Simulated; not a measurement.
# Simulated STM of Au(100)-p(2x2)-Br, bridge site, part 2 of 3

Aim: Tersoff-Hamann images and vacuum spectra of Au(100)-p(2x2)-Br, bridge site.

Plane-wave DFT, PBE-D3(BJ), built-in PAW (the session's first sound run).

So far, work function, upper face (eV): step 2 (relaxing the slab) 5.50.

**3. Images and spectra**

This step: plane-wave DFT, PBE-D3(BJ), built-in PAW; Tersoff-Hamann images.

In the Tersoff-Hamann model the current follows the density of the states between the Fermi level and the bias, at the tip's place. That density is a faint tail, so the mesh is dense, empty bands are added and converged tightly, and narrow windows give the spectrum.

input.yaml reads:

```yaml
crystal:
  lattice:
    - [5.7699913345, 0.0, 0.0]
    - [0.0, 5.7699913345, 0.0]
    - [0.0, 0.0, 25.295992647]
  atoms:
    - { symbol: Au, position: [0.25, 0.25, 0.336021603] }
    - { symbol: Au, position: [0.25, 0.75, 0.336021603] }
    - { symbol: Au, position: [0.75, 0.25, 0.336021603] }
    - { symbol: Au, position: [0.75, 0.75, 0.336021603] }
    - { symbol: Au, position: [0.0, 0.0, 0.4166667878] }
    - { symbol: Au, position: [0.0, 0.5, 0.4166667878] }
    - { symbol: Au, position: [0.5, 0.0, 0.4166667878] }
    - { symbol: Au, position: [0.5, 0.5, 0.4166667878] }
    - { symbol: Au, position: [0.25, 0.2480759894, 0.4991362016] }
    - { symbol: Au, position: [0.25, 0.7519240106, 0.4991362016] }
    - { symbol: Au, position: [0.75, 0.2462612988, 0.4995132131] }
    - { symbol: Au, position: [0.75, 0.7537387012, 0.4995132131] }
    - { symbol: Au, position: [-0.0108222803, 0.0, 0.5833420368] }
    - { symbol: Au, position: [-0.0007682755, 0.5, 0.5796235793] }
    - { symbol: Au, position: [0.5108222803, 0.0, 0.5833420368] }
    - { symbol: Au, position: [0.5007682755, 0.5, 0.5796235793] }
    - { symbol: Br, position: [0.25, 0.0, 0.6680023571] }
kpoints:
  mp_grid: { grid: [10, 10, 1] }
hamiltonian:
  xc: pbe
  dispersion: d3bj
scf:
  occupations: { method: fermi_dirac, width: 0.05 }
  convergence: { dr2_threshold: 1.0e-09 }
  n_extra_bands: 33
efield:
  axis: 3
  dipole_correction: true
  ramp_position: 0.97
  ramp_width: 0.06
output:
  band_densities:
    - { e_range: [-0.05, 0] }
    - { e_range: [-0.4, 0] }
    - { e_range: [-1.2, 0] }
    - { e_range: [0, 0.05] }
    - { e_range: [0, 0.4] }
    - { e_range: [0, 1.2] }
    - { e_range: [-2.0, -1.8] }
    - { e_range: [-1.8, -1.6] }
    - { e_range: [-1.6, -1.4] }
    - { e_range: [-1.4, -1.2] }
    - { e_range: [-1.2, -1.0] }
    - { e_range: [-1.0, -0.8] }
    - { e_range: [-0.8, -0.6] }
    - { e_range: [-0.6, -0.4] }
    - { e_range: [-0.4, -0.2] }
    - { e_range: [-0.2, 0.0] }
    - { e_range: [0.0, 0.2] }
    - { e_range: [0.2, 0.4] }
    - { e_range: [0.4, 0.6] }
    - { e_range: [0.6, 0.8] }
    - { e_range: [0.8, 1.0] }
    - { e_range: [1.0, 1.2] }
    - { e_range: [1.2, 1.4] }
    - { e_range: [1.4, 1.6] }
    - { e_range: [1.6, 1.8] }
    - { e_range: [1.8, 2.0] }
  band_residual_tolerance: 0.0001
  dos: { projected: true, e_range: [-5, 4] }
  write_potential: true
  write_density: true
  volumetric_format: npy
```

Command:

```bash
$ dft run input.yaml --threads 4 --pin off --max-ram 12288MiB --backend cpu --events-out ev --progress --plain --runs-dir out
```

Numbers of over 12 decimals in the logs are rounded to 6 here.

Output:

```text
[...]
Crystal: 17 atoms, lattice volume = 842.174 Å³
Basis set: ecut = 420 eV, 16545 PW (Γ)
Bands: 189, of which v1, the nominal top of the filled ones, is band 156 counted from 1 (155 counted from 0)
Symmetry: 4 space group operations
[...]
k-points: 36 of 100
[...]
SCF iter   1: F=—  HF=-213177.674427 eV  |F-HF|=—  |Δ(HF+E_count)|=         —  Δρ=2.51e-3  dr2=7.14e-1  ethr=1.77e-3  p=-0.130 e·Å  D=-2.80e-2 V/Å  ΔV_dip=0.71 eV  dr2_dipole=1.92e-1  V_vac-E_F(+/−)=5.37/4.67 eV  ⟨swp⟩=7.9  Hψ=29704  notcnv=0  defer=525
[...]
SCF iter  10: F=-213177.643335 eV  HF=-213177.643335 eV  |F-HF|=1.19e-9  |Δ(HF+E_count)|=   2.42e-9  Δρ=1.75e-7  dr2=2.89e-10  ethr=1.00e-12  p=-0.085 e·Å  D=-1.82e-2 V/Å  ΔV_dip=0.46 eV  dr2_dipole=1.94e-12  V_vac-E_F(+/−)=5.49/5.03 eV  ⟨swp⟩=25.8  Hψ=35977  notcnv=0
SCF 1 converged in 10 iterations: F = -213177.643335 eV  dr2 = 2.89e-10
[...]
SCF converged after 10 iterations
Free energy (F): -213177.643335 eV
[...]
Internal energy: -213177.603416 eV  (E = F + TS)
E sigma→0 (E₀):  -213177.623375 eV
Entropy (-TS):   -0.039919 eV (-2.348 meV/atom)
Fermi energy:    3.388878 eV
Dipole field:    D = -0.018234 V/Å  (p = -0.084864 e·Å, saw-weighted, corrected)
Work function:   Φ+ = 5.4927 eV   Φ− = 5.0315 eV
[...]
--- Band table (eV; the first three rows and the last of 36) ---
  k-point 0: bands = [... 152 lower, 3.2516, 3.2644, 3.2684, 3.3160, 3.5636, 3.5637, 3.8658, 3.9816, ... 29 higher]
  k-point 1: bands = [... 152 lower, 2.6655, 3.2829, 3.3383, 3.3502, 3.6708, 3.9582, 4.2259, 4.3708, ... 29 higher]
  k-point 2: bands = [... 152 lower, 2.1592, 3.4911, 3.4942, 3.5808, 3.7476, 4.0029, 4.4638, 5.1607, ... 29 higher]
  k-point 35: bands = [... 152 lower, 1.9128, 2.1470, 2.2532, 2.7942, 3.5213, 3.6071, 3.8474, 4.3465, ... 29 higher]
--- Band densities, each state counted as filled ---
  window                                       electrons  max residual (eV)  cut levels
  e_range: [-0.05, 0]                           0.320000             3.0e-6           0
  e_range: [-0.4, 0]                            2.000000             3.0e-6           0
  e_range: [-1.2, 0]                            6.160000             3.0e-6           0
  e_range: [0, 0.05]                            0.240000             3.1e-6           0
  e_range: [0, 0.4]                             2.280000             2.2e-5           0
  e_range: [0, 1.2]                             6.400000             3.2e-5           0
  e_range: [-2, -1.8]                           8.780000             1.5e-6           0
  e_range: [-1.8, -1.6]                         4.800000             1.5e-6           0
  e_range: [-1.6, -1.4]                         2.640000             1.6e-6           0
  e_range: [-1.4, -1.2]                         2.040000             1.6e-6           0
  e_range: [-1.2, -1]                           1.160000             1.7e-6           0
  e_range: [-1, -0.8]                           1.100000             1.3e-6           0
  e_range: [-0.8, -0.6]                         1.020000             1.3e-6           0
  e_range: [-0.6, -0.4]                         0.880000             1.3e-6           0
  e_range: [-0.4, -0.2]                         1.060000             1.3e-6           0
  e_range: [-0.2, 0]                            0.940000             3.0e-6           0
  e_range: [0, 0.2]                             0.980000             2.2e-5           0
  e_range: [0.2, 0.4]                           1.300000             2.2e-5           0
  e_range: [0.4, 0.6]                           0.900000             3.1e-5           0
  e_range: [0.6, 0.8]                           0.780000             3.2e-5           0
  e_range: [0.8, 1]                             1.240000             3.2e-5           0
  e_range: [1, 1.2]                             1.200000             2.9e-5           0
  e_range: [1.2, 1.4]                           0.700000             2.5e-5           0
  e_range: [1.4, 1.6]                           0.840000             2.7e-5           0
  e_range: [1.6, 1.8]                           1.360000             2.9e-5           0
  e_range: [1.8, 2]                             0.780000             2.6e-5           0
```

It took 5 min on 4 threads of Arm Neoverse V1, shared host; peak memory 7 GiB.

The column dr2 measures how far the density is from self-consistency, as an energy; F and HF (Harris–Foulkes) agree once it is small.

Numbers from this step:

* energy at zero smearing: -213177.6234 eV
* work function, upper face: 5.493 eV
* work function, lower face: 5.031 eV
* dipole along the normal: -0.08486 e·Å
* decay constant at -0.05 V: 1.313 Å⁻¹
* decay constant at -0.4 V: 1.339 Å⁻¹
* decay constant at -1.2 V: 1.384 Å⁻¹
* decay constant at +0.05 V: 1.324 Å⁻¹
* decay constant at +0.4 V: 1.288 Å⁻¹
* decay constant at +1.2 V: 1.220 Å⁻¹
* step between the vacuum levels: 0.4612 eV

Tip height over the top atom over a1 and a2. Constant current at the density 7.622e-07 e/Å^3, sample bias +0.4 V.

Values in Å, 12 rows by 16 columns, each cell a mean:
```
4.21 4.31 4.38 4.43 4.44 4.42 4.37 4.30 4.16 4.02 3.85 3.68 3.61 3.71 3.88 4.04
4.13 4.23 4.31 4.35 4.37 4.35 4.30 4.22 4.08 3.94 3.76 3.60 3.53 3.63 3.79 3.96
3.99 4.10 4.18 4.22 4.24 4.22 4.17 4.08 3.95 3.80 3.62 3.46 3.40 3.49 3.65 3.82
3.77 3.88 3.96 4.00 4.02 4.00 3.94 3.86 3.72 3.57 3.40 3.26 3.20 3.28 3.43 3.60
3.53 3.64 3.71 3.76 3.78 3.76 3.70 3.62 3.48 3.35 3.21 3.10 3.06 3.11 3.23 3.37
3.36 3.46 3.53 3.58 3.60 3.58 3.52 3.44 3.32 3.20 3.09 3.01 2.99 3.02 3.11 3.22
3.44 3.55 3.63 3.68 3.69 3.67 3.62 3.53 3.40 3.27 3.14 3.05 3.02 3.07 3.16 3.29
3.68 3.79 3.87 3.91 3.93 3.91 3.86 3.77 3.63 3.48 3.33 3.19 3.14 3.21 3.35 3.51
3.90 4.01 4.09 4.13 4.15 4.13 4.08 3.99 3.86 3.70 3.53 3.38 3.31 3.40 3.56 3.73
4.08 4.19 4.27 4.31 4.33 4.30 4.26 4.18 4.04 3.89 3.72 3.56 3.49 3.58 3.75 3.92
4.18 4.29 4.36 4.40 4.42 4.40 4.35 4.27 4.14 3.99 3.82 3.66 3.59 3.69 3.85 4.02
4.23 4.33 4.40 4.45 4.46 4.44 4.39 4.32 4.18 4.04 3.87 3.71 3.64 3.73 3.90 4.07
```
Columns: a1 from 0 to 0.95; rows upwards: a2 from 0 to 0.95.

Tip height over the top atom over a1 and a2. Constant current at the density 2.555e-06 e/Å^3, sample bias +1.2 V.

Values in Å, 12 rows by 16 columns, each cell a mean:
```
4.20 4.30 4.37 4.42 4.43 4.41 4.36 4.29 4.16 4.02 3.87 3.72 3.66 3.75 3.89 4.05
4.13 4.23 4.30 4.34 4.36 4.34 4.29 4.21 4.08 3.94 3.79 3.64 3.58 3.67 3.81 3.97
4.00 4.10 4.18 4.22 4.24 4.21 4.17 4.09 3.96 3.81 3.65 3.51 3.46 3.54 3.68 3.84
3.79 3.89 3.97 4.02 4.03 4.01 3.96 3.88 3.75 3.60 3.45 3.33 3.28 3.35 3.48 3.63
3.58 3.68 3.76 3.81 3.82 3.80 3.75 3.67 3.54 3.41 3.28 3.17 3.14 3.19 3.30 3.43
3.44 3.54 3.61 3.66 3.67 3.65 3.60 3.52 3.40 3.28 3.17 3.09 3.06 3.10 3.19 3.30
3.51 3.61 3.69 3.73 3.75 3.73 3.68 3.60 3.47 3.34 3.22 3.13 3.10 3.14 3.24 3.36
3.71 3.81 3.89 3.94 3.95 3.93 3.88 3.80 3.67 3.53 3.38 3.26 3.22 3.28 3.41 3.55
3.91 4.02 4.09 4.14 4.15 4.13 4.08 4.00 3.87 3.73 3.57 3.43 3.38 3.45 3.60 3.75
4.08 4.19 4.26 4.31 4.32 4.30 4.25 4.17 4.04 3.90 3.74 3.60 3.54 3.62 3.77 3.93
4.18 4.28 4.35 4.39 4.41 4.39 4.34 4.27 4.14 4.00 3.84 3.70 3.64 3.72 3.87 4.02
4.22 4.32 4.39 4.44 4.45 4.43 4.38 4.31 4.18 4.04 3.89 3.74 3.68 3.77 3.91 4.07
```
Columns: a1 from 0 to 0.95; rows upwards: a2 from 0 to 0.95.

Tip height over the top atom over a1 and a2. Constant current at the density 6.073e-08 e/Å^3, sample bias -0.05 V.

Ten even steps from '0' (2.46 Å) to '9' (4.46 Å):
```
89999999998776545677
88999999988765444567
88999999988765434567
78899999887765333567
77888888877654323456
67788888776553212355
66777777766542111245
56677777665432000234
55666766655421000124
45666666654321000123
55666766655421000124
56677777665432000234
66777777766542111245
67788888776553212355
77888888877654323456
78899999887765333567
88999999988765434567
88999999988765444567
89999999998776545677
89999999998776545677
```
Columns: a1 from 0 to 0.95; rows upwards: a2 from 0 to 0.95.

Tip height over the top atom over a1 and a2. Constant current at the density 5.340e-07 e/Å^3, sample bias -0.4 V.

Ten even steps from '0' (2.70 Å) to '9' (4.46 Å):
```
89999999998766545667
88999999988765545567
78899999887765444567
78889998887654434456
67788888776654333456
66777777766543222345
56667776665432111234
45566666554321000123
34555555543211000112
34455555443210000012
34555555543211000112
45566666554321000123
56667776665432111234
66777777766543222345
67788888776654333456
78889998887654434456
78899999887765444567
88999999988765545567
89999999998766545667
89999999998776545677
```
Columns: a1 from 0 to 0.95; rows upwards: a2 from 0 to 0.95.

Density over a1 and a2. Constant height 4 Å over the top atom, sample bias +0.05 V.

Values in units of 1e-7 e/Å³, 12 rows by 16 columns, each cell a mean:
```
2.2 3.0 3.9 4.5 4.7 4.4 3.7 2.9 1.9 1.2 0.8 0.5 0.4 0.5 0.8 1.3
1.7 2.4 3.1 3.5 3.7 3.5 2.9 2.3 1.5 1.0 0.6 0.4 0.3 0.4 0.7 1.1
1.2 1.6 2.0 2.4 2.5 2.3 2.0 1.5 1.0 0.7 0.4 0.3 0.2 0.3 0.5 0.7
0.6 0.9 1.1 1.3 1.3 1.2 1.1 0.8 0.6 0.4 0.2 0.1 0.1 0.2 0.3 0.4
0.4 0.5 0.6 0.7 0.7 0.7 0.6 0.5 0.3 0.2 0.1 0.1 0.1 0.1 0.1 0.2
0.2 0.3 0.4 0.4 0.4 0.4 0.4 0.3 0.2 0.1 0.1 0.0 0.0 0.1 0.1 0.1
0.3 0.4 0.5 0.5 0.6 0.5 0.5 0.4 0.3 0.2 0.1 0.1 0.0 0.1 0.1 0.2
0.5 0.7 0.9 1.0 1.1 1.0 0.9 0.7 0.5 0.3 0.2 0.1 0.1 0.1 0.2 0.3
0.9 1.3 1.6 1.8 1.9 1.8 1.5 1.2 0.8 0.5 0.3 0.2 0.2 0.2 0.4 0.6
1.5 2.1 2.7 3.1 3.2 3.0 2.6 2.0 1.3 0.9 0.5 0.3 0.3 0.4 0.6 0.9
2.0 2.8 3.6 4.2 4.4 4.1 3.5 2.7 1.8 1.2 0.7 0.4 0.4 0.5 0.8 1.2
2.3 3.2 4.1 4.8 5.0 4.7 4.0 3.1 2.0 1.3 0.8 0.5 0.4 0.5 0.9 1.4
```
Columns: a1 from 0 to 0.95; rows upwards: a2 from 0 to 0.95.

The local density of states 4 A over the top atom by energy, zero at the Fermi level; values in e/(Å³ eV):

```tsv
energy (eV)	mean over the cell	over Br (atom 17)	over Au (atom 13)
-1.90	6.7e-7	2.2e-6	9.2e-7
-1.70	1.1e-6	2.6e-6	1.3e-6
-1.50	1.2e-6	3.1e-6	1.7e-6
-1.30	1.2e-6	3.7e-6	2.3e-6
-1.10	1.0e-6	4.0e-6	1.9e-6
-0.90	1.4e-6	5.7e-6	2.4e-6
-0.70	9.0e-7	3.7e-6	1.6e-6
-0.50	9.1e-7	3.9e-6	1.7e-6
-0.30	1.4e-6	5.8e-6	2.6e-6
-0.10	1.3e-6	4.6e-6	2.1e-6
-0.03	1.2e-6	4.6e-6	2.0e-6
0.03	2.4e-6	1.0e-5	4.4e-6
0.10	1.4e-6	5.2e-6	2.4e-6
0.30	2.4e-6	9.1e-6	4.2e-6
0.50	1.2e-6	4.0e-6	2.0e-6
0.70	1.6e-6	5.4e-6	2.7e-6
0.90	3.6e-6	1.1e-5	5.7e-6
1.10	2.6e-6	8.8e-6	4.4e-6
1.30	1.7e-6	5.7e-6	2.7e-6
1.50	4.8e-6	1.6e-5	7.8e-6
1.70	5.1e-6	1.3e-5	7.5e-6
1.90	4.0e-6	9.3e-6	5.5e-6
```

States from -0.4 to 0 eV. Table of planar mean of the window's density by height over the top atom:

```tsv
height over the top atom (Å)	planar mean of the window's density (e/Å³)
1.50	3.8e-4
1.75	2.0e-4
2.00	1.1e-4
2.25	5.6e-5
2.50	2.9e-5
2.75	1.5e-5
3.00	7.7e-6
3.25	4.0e-6
3.50	2.0e-6
3.75	1.0e-6
4.00	5.3e-7
4.25	2.7e-7
4.50	1.4e-7
4.75	7.2e-8
5.00	3.7e-8
5.25	1.9e-8
5.50	9.7e-9
5.75	5.0e-9
6.00	2.6e-9
6.25	1.3e-9
6.50	7.0e-10
6.75	3.7e-10
```

Projected DOS per atom over height of the atomic layer and energy from the Fermi level. Layers: Au4 Au4 Au4 Au4 Br from below.

Values in states/eV, 22 rows by 5 columns, each cell a mean:
```
0.09 0.07 0.09 0.14 0.07
0.18 0.16 0.18 0.25 0.11
0.24 0.23 0.22 0.24 0.09
0.36 0.26 0.27 0.28 0.13
0.18 0.23 0.23 0.19 0.08
0.19 0.21 0.21 0.20 0.14
0.17 0.18 0.20 0.17 0.13
0.22 0.24 0.24 0.24 0.20
0.24 0.24 0.22 0.24 0.26
0.24 0.23 0.21 0.25 0.22
0.29 0.25 0.24 0.31 0.39
0.25 0.24 0.22 0.28 0.43
0.37 0.25 0.27 0.53 1.14
0.82 0.70 0.80 1.07 2.59
2.47 2.57 2.47 2.03 1.18
3.29 2.11 1.84 2.85 0.64
3.02 1.71 1.76 2.62 0.72
2.82 1.64 1.89 2.47 0.95
2.68 1.28 1.58 2.63 1.17
2.43 2.14 2.25 2.44 1.06
1.99 2.35 2.38 2.18 1.09
1.61 2.12 2.14 2.05 0.92
```
Columns: height of the atomic layer (Å) from 8.5 to 16.9; rows upwards: energy from the Fermi level (eV) from -4.97 to 3.92.

Band density in the ca plane at fractional y = 0.000, with atoms of Au and Br within 0.2 Å of it.

Ten even steps from '0' (0.00 × 1e-3 Å⁻³) to '9' (5.10 × 1e-3 Å⁻³), each cell a mean:
```
00000124632100002699531000000000000000000000
00000110122100002562331000000000000000000000
01111122111000001221121000000000000000000000
11111122221000000111111000000000000000000000
01111121111000001221121000000000000000000000
00000111122100002563331000000000000000000000
00000124632100002699531000000000000000000000
00000157832100001378951000000000000000000000
11000022211111100142740012210000000000000000
11100011011111110000100243331000000000000000
22110011111112221000001540342000000000000000
22110011111112221000001540342000000000000000
11100011011111110000100243331000000000000000
11000022211111100142740012210000000000000000
00000158842100001378951000000000000000000000
```
Columns run along c (16.0 Å, from fractional 0.31 to 0.94 of the cell), rows up along a (5.8 Å). Atoms in or near the plane, at fractional coordinates: Au at (0.42, 0.00), Au at (0.42, 0.50), Au at (0.58, 0.99), Au at (0.58, 0.51), Br at (0.67, 0.25).

Band density in the ca plane at fractional y = 0.000, with atoms of Au and Br within 0.2 Å of it.

Values in units of 1e-2 Å⁻³, 8 rows by 16 columns, each cell a mean:
```
0.2 0.3 1.6 1.5 0.3 0.4 3.6 2.1 0.3 0.1 0.0 0.0 0.0 0.0 0.0 0.0
0.3 0.3 0.5 0.5 0.3 0.3 0.9 0.6 0.2 0.0 0.0 0.0 0.0 0.0 0.0 0.0
0.3 0.3 0.7 0.6 0.3 0.3 1.4 0.8 0.3 0.0 0.0 0.0 0.0 0.0 0.0 0.0
0.2 0.3 2.1 1.8 0.3 0.4 3.7 3.0 0.3 0.1 0.1 0.0 0.0 0.0 0.0 0.0
0.4 0.3 1.8 1.3 0.4 0.3 1.1 3.1 0.5 1.0 0.3 0.0 0.0 0.0 0.0 0.0
0.6 0.3 0.3 0.3 0.5 0.5 0.2 0.2 2.1 1.5 1.0 0.1 0.0 0.0 0.0 0.0
0.6 0.3 0.5 0.4 0.4 0.4 0.3 0.6 1.6 1.7 0.8 0.1 0.0 0.0 0.0 0.0
0.3 0.3 2.3 1.6 0.4 0.3 1.7 3.9 0.4 0.6 0.2 0.0 0.0 0.0 0.0 0.0
```
Columns run along c (16.0 Å, from fractional 0.31 to 0.94 of the cell), rows up along a (5.8 Å). Atoms in or near the plane, at fractional coordinates: Au at (0.42, 0.00), Au at (0.42, 0.50), Au at (0.58, 0.99), Au at (0.58, 0.51), Br at (0.67, 0.25).

Band density in the ca plane at fractional y = 0.000, with atoms of Au and Br within 0.2 Å of it.

Values in Å⁻³, 8 rows by 16 columns, each cell a mean:
```
0.01 0.01 0.06 0.05 0.01 0.01 0.13 0.08 0.01 0.00 0.00 0.00 0.00 0.00 0.00 0.00
0.01 0.01 0.01 0.01 0.01 0.01 0.03 0.02 0.00 0.00 0.00 0.00 0.00 0.00 0.00 0.00
0.01 0.01 0.02 0.02 0.01 0.01 0.05 0.03 0.01 0.00 0.00 0.00 0.00 0.00 0.00 0.00
0.01 0.01 0.07 0.05 0.01 0.01 0.13 0.11 0.01 0.00 0.00 0.00 0.00 0.00 0.00 0.00
0.01 0.01 0.06 0.04 0.01 0.01 0.04 0.12 0.02 0.04 0.01 0.00 0.00 0.00 0.00 0.00
0.01 0.01 0.01 0.01 0.01 0.01 0.01 0.01 0.07 0.05 0.04 0.00 0.00 0.00 0.00 0.00
0.01 0.01 0.02 0.02 0.01 0.01 0.01 0.02 0.06 0.06 0.03 0.00 0.00 0.00 0.00 0.00
0.01 0.01 0.08 0.05 0.01 0.01 0.06 0.15 0.01 0.02 0.01 0.00 0.00 0.00 0.00 0.00
```
Columns run along c (16.0 Å, from fractional 0.31 to 0.94 of the cell), rows up along a (5.8 Å). Atoms in or near the plane, at fractional coordinates: Au at (0.42, 0.00), Au at (0.42, 0.50), Au at (0.58, 0.99), Au at (0.58, 0.51), Br at (0.67, 0.25).

By hand: a state at energy E under a flat barrier decays with κ = 0.512 √(barrier in eV) Å⁻¹. For the window at +0.05 V the mean barrier is 5.49 − (+0.03) = 5.47 eV, so κ = 1.20 Å⁻¹ for states at the zone centre; the fit gives 1.32 Å⁻¹. It is larger, as for states with momentum along the surface, which decay faster.

Over the biases and setpoints the corrugation runs from 1.4 to 2.3 Å.

(Continued in part 3 of 3.)

[Logs are printed without paths, hosts, clocks, repeated set-up lines and the standing remarks that a program may print on its own settings, such as how far it seeks lower states.]

[Hosts, paths, dates, database ids (printed as entryN), source tags and the programs' standing remarks are cut or masked in the printed files.]
